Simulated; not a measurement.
Records of electronic-structure calculations.

A ladder of settings on random alloy of the diamond Si-Ge line, x = 0.75 (64 atoms). The cell holds 64 atoms: 48 Ge and 16 Si. Cell: a = 11.374 Å, b = 11.374 Å, c = 11.374 Å, α = 90.0°, β = 90.0°, γ = 90.0°. It derives from Si and Ge. diamond Si-Ge: 64 atoms, 48 of 64 Si sites given to Ge at random, cell and internal coordinates interpolated linearly between the end members (Vegard's rule); not relaxed, displaced by a Gaussian of 0.02 A. Lattice constants are starting values near those of PBE. The calculation used Kohn-Sham DFT, PBE, PAW (set soft_2), plane waves (and 3 further levels or steps), with cutoff 420 eV, 1×1×1 k-mesh, fixed occupations, threads 4, repeats 1×1×1, PAW set soft 2 in one of its runs. The free energy per atom is -3380.0303 eV/atom. The density is 4.441 g/cm³ and the pressure is -0.1662 GPa. The r.m.s. force component is 0.3563 eV/Å, the spacing of highest filled and lowest empty level is 0.1754 eV and the wall time of the 6 DFT runs is 3 min. It took 7 runs, 3 min in all on 4 threads of Arm Neoverse V1, shared host (the runs of this entry). No finished run tests a higher cutoff or a denser k-mesh on its own, so convergence there is open. Of the numerical variants, cutoff 350 eV (0.16 %) stays within 1 % of the reference. Scf.lower_state_search = "standard" had no effect here: forces stay within 0.002 meV/Å and the energy within 0.002 meV/atom. One k-point samples the zone, so gaps and level spacings can miss the band edges. The geometry was built by rule, was displaced at random and isn't relaxed at this level: its force components are 0.36 eV/Å r.m.s. The host structure and its lattice constant were typed by rule, without a check against the phase diagram. Only the Γ point is sampled, in a cell whose shortest periodic width is 11 Å.

[Hosts, paths, dates, database ids (printed as entryN), source tags and the programs' standing remarks are cut or masked in the printed files.]
